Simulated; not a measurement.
# NbB2/AlN/Cd: conductance for both polarities, part 6 of 6

Wanted: the change of resistance of NbB2/AlN/Cd with the barrier's polarity. The lower electrode is NbB2 AlB2(0001), the upper one Cd hcp(0001); the barrier is AlN wurtzite(0001) (whole bilayers). In the first transport cell, after relaxation, the nearest pair of electrode and barrier is Nb–N at 2.61 Å, at a slant, at the lower face and Cd–Al at 3.12 Å, at a slant, at the upper one. All share a net of side 3.12 Å, which strains the lower electrode by +0.3 %, the upper one by +3.0 % and the barrier by -0.3 %, against typed lattice constants near PBE's. The first steps treat the bulk electrodes alone.

PBE DFT, plane waves, PAW files (the session's first sound run).

So far, transmission at the Fermi level (a spin, zone mean): step 5 (T(E) of the junction, polarity N face on the lower electrode, gap between the …) 7.7e-4; step 6 (conductance on a fine mesh, polarity N face on the lower electrode, gap between …) 7.7e-4; step 8 (T(E) of the junction, polarity Al face on the lower electrode, gap between the …) 0.00282; step 9 (conductance, polarity Al face on the lower electrode, gap between the …) 0.00239.

## 11. The same cell, other settings

This step: PBE DFT, plane waves, PAW files; ballistic transmission by layer matching between semi-infinite leads; changed: output.transmission.e_range = [-0.1, 0.1], output.transmission.de = 0.02.

System of this step: NbB2/AlN/Cd. The cell holds 35 atoms: 6 Nb, 10 B, 4 N, 4 Al and 11 Cd. Cell: a = 3.120 Å, b = 3.120 Å, c = 69.799 Å, α = 90.0°, β = 90.0°, γ = 120.0°. Regions: left electrode, 16 atoms (6 Nb and 10 B); barrier, 8 atoms (4 N and 4 Al); right electrode, 11 atoms (11 Cd). Vacuum lies along c.

This run repeats an earlier one, its twin (the spectrum run, 8 atomic planes between the electrodes, N face on the lower electrode), with two settings changed (output.transmission.e_range, output.transmission.de; files written aside). It is meant to test what the energy window and step decide. Where the input is shown as a difference, that is against the step before, not the twin.

The input, input.yaml:

```yaml
crystal:
  lattice:
    - [3.12, 0.0, 0.0]
    - [-1.56, 2.7019992598, 0.0]
    - [0.0, 0.0, 69.7988720238]
  atoms:
    - { symbol: Nb, position: [0.0, 0.0, 0.1002881536] }
    - { symbol: B, position: [0.33333333, 0.66666667, 0.1240770769] }
    - { symbol: B, position: [0.66666667, 0.33333333, 0.1240770769] }
    - { symbol: Nb, position: [0.0, 0.0, 0.1478660002] }
    - { symbol: B, position: [0.33333333, 0.66666667, 0.1716549235] }
    - { symbol: B, position: [0.66666667, 0.33333333, 0.1716549235] }
    - { symbol: Nb, position: [0.0, 0.0, 0.1954438468] }
    - { symbol: B, position: [0.33333333, 0.66666667, 0.2192327701] }
    - { symbol: B, position: [0.66666667, 0.33333333, 0.2192327701] }
    - { symbol: Nb, position: [0.0, 0.0, 0.2430216934] }
    - { symbol: B, position: [0.33333333, 0.66666667, 0.2668106167] }
    - { symbol: B, position: [0.66666667, 0.33333333, 0.2668106167] }
    - { symbol: Nb, position: [0.0, 0.0, 0.29059954] }
    - { symbol: B, position: [0.33333333, 0.66666667, 0.3143884633] }
    - { symbol: B, position: [0.66666667, 0.33333333, 0.3143884633] }
    - { symbol: Nb, position: [0.0, 0.0, 0.3362167647] }
    - { symbol: "N", position: [0.33333333, 0.66666667, 0.3633078838] }
    - { symbol: Al, position: [0.66666667, 0.33333333, 0.3724264733] }
    - { symbol: "N", position: [0.66666667, 0.33333333, 0.3996866958] }
    - { symbol: Al, position: [0.33333333, 0.66666667, 0.4084685385] }
    - { symbol: "N", position: [0.33333333, 0.66666667, 0.4357395548] }
    - { symbol: Al, position: [0.66666667, 0.33333333, 0.4445631389] }
    - { symbol: "N", position: [0.66666667, 0.33333333, 0.4719186543] }
    - { symbol: Al, position: [0.33333333, 0.66666667, 0.4813963396] }
    - { symbol: Cd, position: [0.66666667, 0.33333333, 0.5179722478] }
    - { symbol: Cd, position: [0.33333333, 0.66666667, 0.5550661606] }
    - { symbol: Cd, position: [0.66666667, 0.33333333, 0.5933601257] }
    - { symbol: Cd, position: [0.33333333, 0.66666667, 0.6316540908] }
    - { symbol: Cd, position: [0.66666667, 0.33333333, 0.6699480559] }
    - { symbol: Cd, position: [0.33333333, 0.66666667, 0.7082420209] }
    - { symbol: Cd, position: [0.66666667, 0.33333333, 0.746535986] }
    - { symbol: Cd, position: [0.33333333, 0.66666667, 0.7848299511] }
    - { symbol: Cd, position: [0.66666667, 0.33333333, 0.8231239162] }
    - { symbol: Cd, position: [0.33333333, 0.66666667, 0.8614178813] }
    - { symbol: Cd, position: [0.66666667, 0.33333333, 0.8997118464] }
kpoints:
  mp_grid: { grid: [12, 12, 1] }
scf:
  occupations: { method: fermi_dirac, width: 0.1 }
  max_iter: 150
hamiltonian:
  xc: pbe
output:
  transmission:
    kmesh: [12, 12]
    e_range: [-0.1, 0.1]
    de: 0.02
    leads: [[6, 9], [29, 31]]
  dos: { projected: true, e_range: [-6, 5], de: 0.05 }
  write_potential: true
  write_density: true
  volumetric_format: npy
```

On the command line:

```
$ dft run input.yaml --threads 4 --pin off --max-ram 10240MiB --backend cpu --events-out ev --progress --plain --runs-dir out
```

Numbers of over 12 decimals in the logs are rounded to 6 here.

The log of the run:

```text
[...]
Crystal: 35 atoms, lattice volume = 588.421 Å³
Basis set: ecut = 420 eV, 11429 PW (Γ)
Bands: 216, of which v1, the nominal top of the filled ones, is band 180 counted from 1 (179 counted from 0)
Symmetry: 6 space group operations
[...]
k-points: 19 of 144 (time reversal used)
[...]
SCF iter   1: F=—  HF=-123377.250587 eV  |F-HF|=—  |Δ(HF+E_count)|=         —  Δρ=9.37e-3  dr2=1.90e2  ethr=1.77e-3  ⟨swp⟩=9.7  Hψ=18332  notcnv=0  defer=74
[...]
SCF iter  10: F=-123376.769463 eV  HF=-123376.769463 eV  |F-HF|=4.39e-8  |Δ(HF+E_count)|=   1.45e-8  Δρ=1.25e-6  dr2=5.70e-8  ethr=2.78e-11  ⟨swp⟩=15.7  Hψ=15822  notcnv=0
SCF 1 converged in 10 iterations: F = -123376.769463 eV  dr2 = 5.70e-8
[...]
transmission: 100 of 988 steps passed
transmission: 198 of 988 steps passed
[...]
transmission: 988 of 988 steps passed
[...]
SCF converged after 10 iterations
Free energy (F): -123376.769463 eV
[...]
Internal energy: -123376.384589 eV  (E = F + TS)
E sigma→0 (E₀):  -123376.577026 eV
Entropy (-TS):   -0.384874 eV (-10.996 meV/atom)
Fermi energy:    11.545876 eV
[...]
--- Band table (eV; the first three rows and the last of 19) ---
  k-point 0: bands = [... 176 lower, 10.2403, 10.2403, 10.5107, 10.6150, 10.6150, 10.8388, 10.8388, 11.0278, ... 32 higher]
  k-point 1: bands = [... 176 lower, 10.3759, 10.4010, 10.5238, 10.6646, 10.7942, 10.8263, 10.9778, 10.9953, ... 32 higher]
  k-point 2: bands = [... 176 lower, 10.1080, 10.5777, 10.9188, 10.9830, 11.0414, 11.1190, 11.2368, 11.4088, ... 32 higher]
  k-point 18: bands = [... 176 lower, 11.6193, 11.7385, 11.7808, 11.8270, 11.8391, 12.0232, 12.1504, 12.1880, ... 32 higher]
--- Transmission ---
  basis      : 73 plane waves across, 52 finite elements along
  points     : 19, standing for a mesh of 12 x 12
[...]
channels       : 1.326389e0 a spin
[...]
slowest decay  : 0.0582 /Å at (0.3333, 0.3333)
[...]
channels       : 1.006944e0 a spin
[...]
slowest decay  : 0.0104 /Å at (0.4167, 0.1667)
  junction   : crystal 0 to crystal 1, 16.71 to 46.12 Å
    transmission   : 7.691702e-4 a spin
[...]
```

It took 2.7 min on 4 threads of Arm Neoverse V2, shared host; peak memory 4.3 GiB; 11 min of CPU time.

This step gave:

| Item | Value |
| --- | --- |
| free energy | -123376.7695 eV |
| Fermi energy | 11.55 eV |
| transmission at the Fermi level (a spin, zone mean) | 7.69e-4 |
| channels of the lower lead | 1.326 |
| channels of the upper lead | 1.007 |
| potential step in the lower lead | 31.5 meV |
| potential step in the upper lead | 10.3 meV |

One spin. Transmission, zone mean against energy, zero at the Fermi level:

| energy (eV) | transmission, zone mean |
| --- | --- |
| -0.1000 | 5.6e-4 |
| -0.0800 | 6.1e-4 |
| -0.0600 | 6.5e-4 |
| -0.0400 | 7.0e-4 |
| -0.0200 | 7.6e-4 |
| 0.0000 | 7.7e-4 |
| 0.0200 | 9.6e-4 |
| 0.0400 | 0.00106 |
| 0.0600 | 0.00121 |
| 0.0800 | 0.00133 |
| 0.1000 | 0.00145 |

One spin. Open channels, zone mean against energy, zero at the Fermi level:

| energy (eV) | lower lead | upper lead |
| --- | --- | --- |
| -0.1000 | 1.24 | 0.951 |
| -0.0800 | 1.33 | 0.951 |
| -0.0600 | 1.33 | 0.951 |
| -0.0400 | 1.33 | 0.951 |
| -0.0200 | 1.24 | 0.965 |
| 0.0000 | 1.33 | 1.01 |
| 0.0200 | 1.33 | 1.09 |
| 0.0400 | 1.41 | 1.09 |
| 0.0600 | 1.52 | 1.09 |
| 0.0800 | 1.44 | 1.09 |
| 0.1000 | 1.35 | 1.09 |

Transmission over k1 and k2. At -0.0000 eV from the Fermi level.

Ten even steps from '_' (0.00 × 1e-3) to '@' (3.91 × 1e-3):
```
..____________..__====__
@@______..______@@==__==
..________________..====
@@__..__________..__@@__
..________****________..
__________**..**________
....________****________
@@__@@__..__________..__
..====..________________
@@==__==@@______..______
..__====__..____________
__..@@..@@..__..@@..@@..
```
Columns: k1 (b1) from -0.5 to 0.417; rows upwards: k2 (b2) from -0.5 to 0.417.

Open channels of the lower lead over k1 and k2. At -0.0000 eV from the Fermi level.

Ten even steps from '0' (0.00) to '9' (5.00):
```
202222022222
220424022202
424444442422
222462642222
224426624422
000466966400
222442662442
222224626422
422424444442
220222042402
222222022220
022422022422
```
Columns: k1 (b1) from -0.5 to 0.417; rows upwards: k2 (b2) from -0.5 to 0.417.

Open channels of the upper lead over k1 and k2. At -0.0000 eV from the Fermi level.

Values, 12 rows by 12 columns:
```
2.00 0.00 1.00 1.00 1.00 1.00 0.00 2.00 0.00 2.00 2.00 0.00
1.00 1.00 0.00 0.00 1.00 0.00 0.00 1.00 1.00 2.00 3.00 2.00
1.00 1.00 0.00 1.00 1.00 1.00 1.00 0.00 1.00 1.00 2.00 2.00
1.00 1.00 1.00 1.00 1.00 1.00 1.00 1.00 1.00 1.00 1.00 0.00
2.00 1.00 0.00 1.00 1.00 1.00 1.00 1.00 1.00 0.00 1.00 2.00
2.00 0.00 0.00 1.00 1.00 1.00 1.00 1.00 1.00 1.00 0.00 0.00
2.00 2.00 1.00 0.00 1.00 1.00 1.00 1.00 1.00 1.00 0.00 1.00
1.00 0.00 1.00 1.00 1.00 1.00 1.00 1.00 1.00 1.00 1.00 1.00
1.00 2.00 2.00 1.00 1.00 0.00 1.00 1.00 1.00 1.00 0.00 1.00
1.00 2.00 3.00 2.00 1.00 1.00 0.00 0.00 1.00 0.00 0.00 1.00
2.00 0.00 2.00 2.00 0.00 2.00 0.00 1.00 1.00 1.00 1.00 0.00
2.00 2.00 1.00 1.00 1.00 2.00 2.00 2.00 1.00 1.00 1.00 2.00
```
Columns: k1 (b1) from -0.5 to 0.417; rows upwards: k2 (b2) from -0.5 to 0.417.

Projected DOS an atom over height of the atomic layer and energy from the Fermi level. Layers: Nb B2 Nb B2 Nb B2 Nb B2 Nb B2 Nb N Al N Al N Al N Al Cd Cd Cd Cd Cd Cd Cd Cd Cd Cd Cd; projections on atoms miss part of the total, and the computed bands can run out at the top of the range; a column is the mean of 2 neighbouring layers, the last of those left over.

Ten even steps from '_' (0.00 states/eV) to '@' (1.12 states/eV), each cell a mean:
```
______________________________
::::::::::::........__________
++==----====--::--..__________
**==----====::----::__________
########%%**::--::..__________
--######**##..____..__________
**++******##______::__________
%%**++++++++______::..........
##++++++==++______::..........
##======--**______............
##::------++______::..........
%%::::::::--______..__........
==........::______............
::..____....______..........::
--..........______..::....::::
--::::::::--______..::::::::::
------------__::--..::......::
====++++++==++****..::..::::::
++**##****%%%%@@##::........::
--****##**@@****++::::..::::::
--====--==##====++............
::--------**==----............
```
Columns: height of the atomic layer (Å) from 7.83 to 61.5 (not evenly spaced); rows upwards: energy from the Fermi level (eV) from -6 to 5.05.

The transmission at the Fermi level, both spins, is 0.00154 against 0.00154 in the twin: no change within 1 %.

## 12. Outcome

* conductance, N face on the lower electrode: 6.6e11 S/m²
* conductance, Al face on the lower electrode: 3.1e12 S/m²

**Reading.** The two polarities differ in conductance by a factor of 4.7, the better conductor being «Al face on the lower electrode», a contrast that the error estimates leave in doubt. The polarity here is that of growth: the two cells are two junctions, and whether a field could switch one into the other isn't tested. The distance between the electrodes differs too: it is 12.69 against 13.06 Å. The program's largest error estimate on these conductances is 82 %, from the leads' potential steps, in the run that gave 3.1e12 S/m². In 2 of these 2 runs a lead's potential steps by more than 25 meV, which the program flags as too much. No spin-orbit coupling, phonons, disorder or image charges enter; the interfaces are ordered, one cell wide and lattice-matched by strain. Semilocal gaps are too small, which can bring a band edge of the barrier nearer to the Fermi level than it is.

[Logs are printed without paths, hosts, clocks, repeated set-up lines and the standing remarks that a program may print on its own settings, such as how far it seeks lower states.]

[Hosts, paths, dates, database ids (printed as entryN), source tags and the programs' standing remarks are cut or masked in the printed files.]
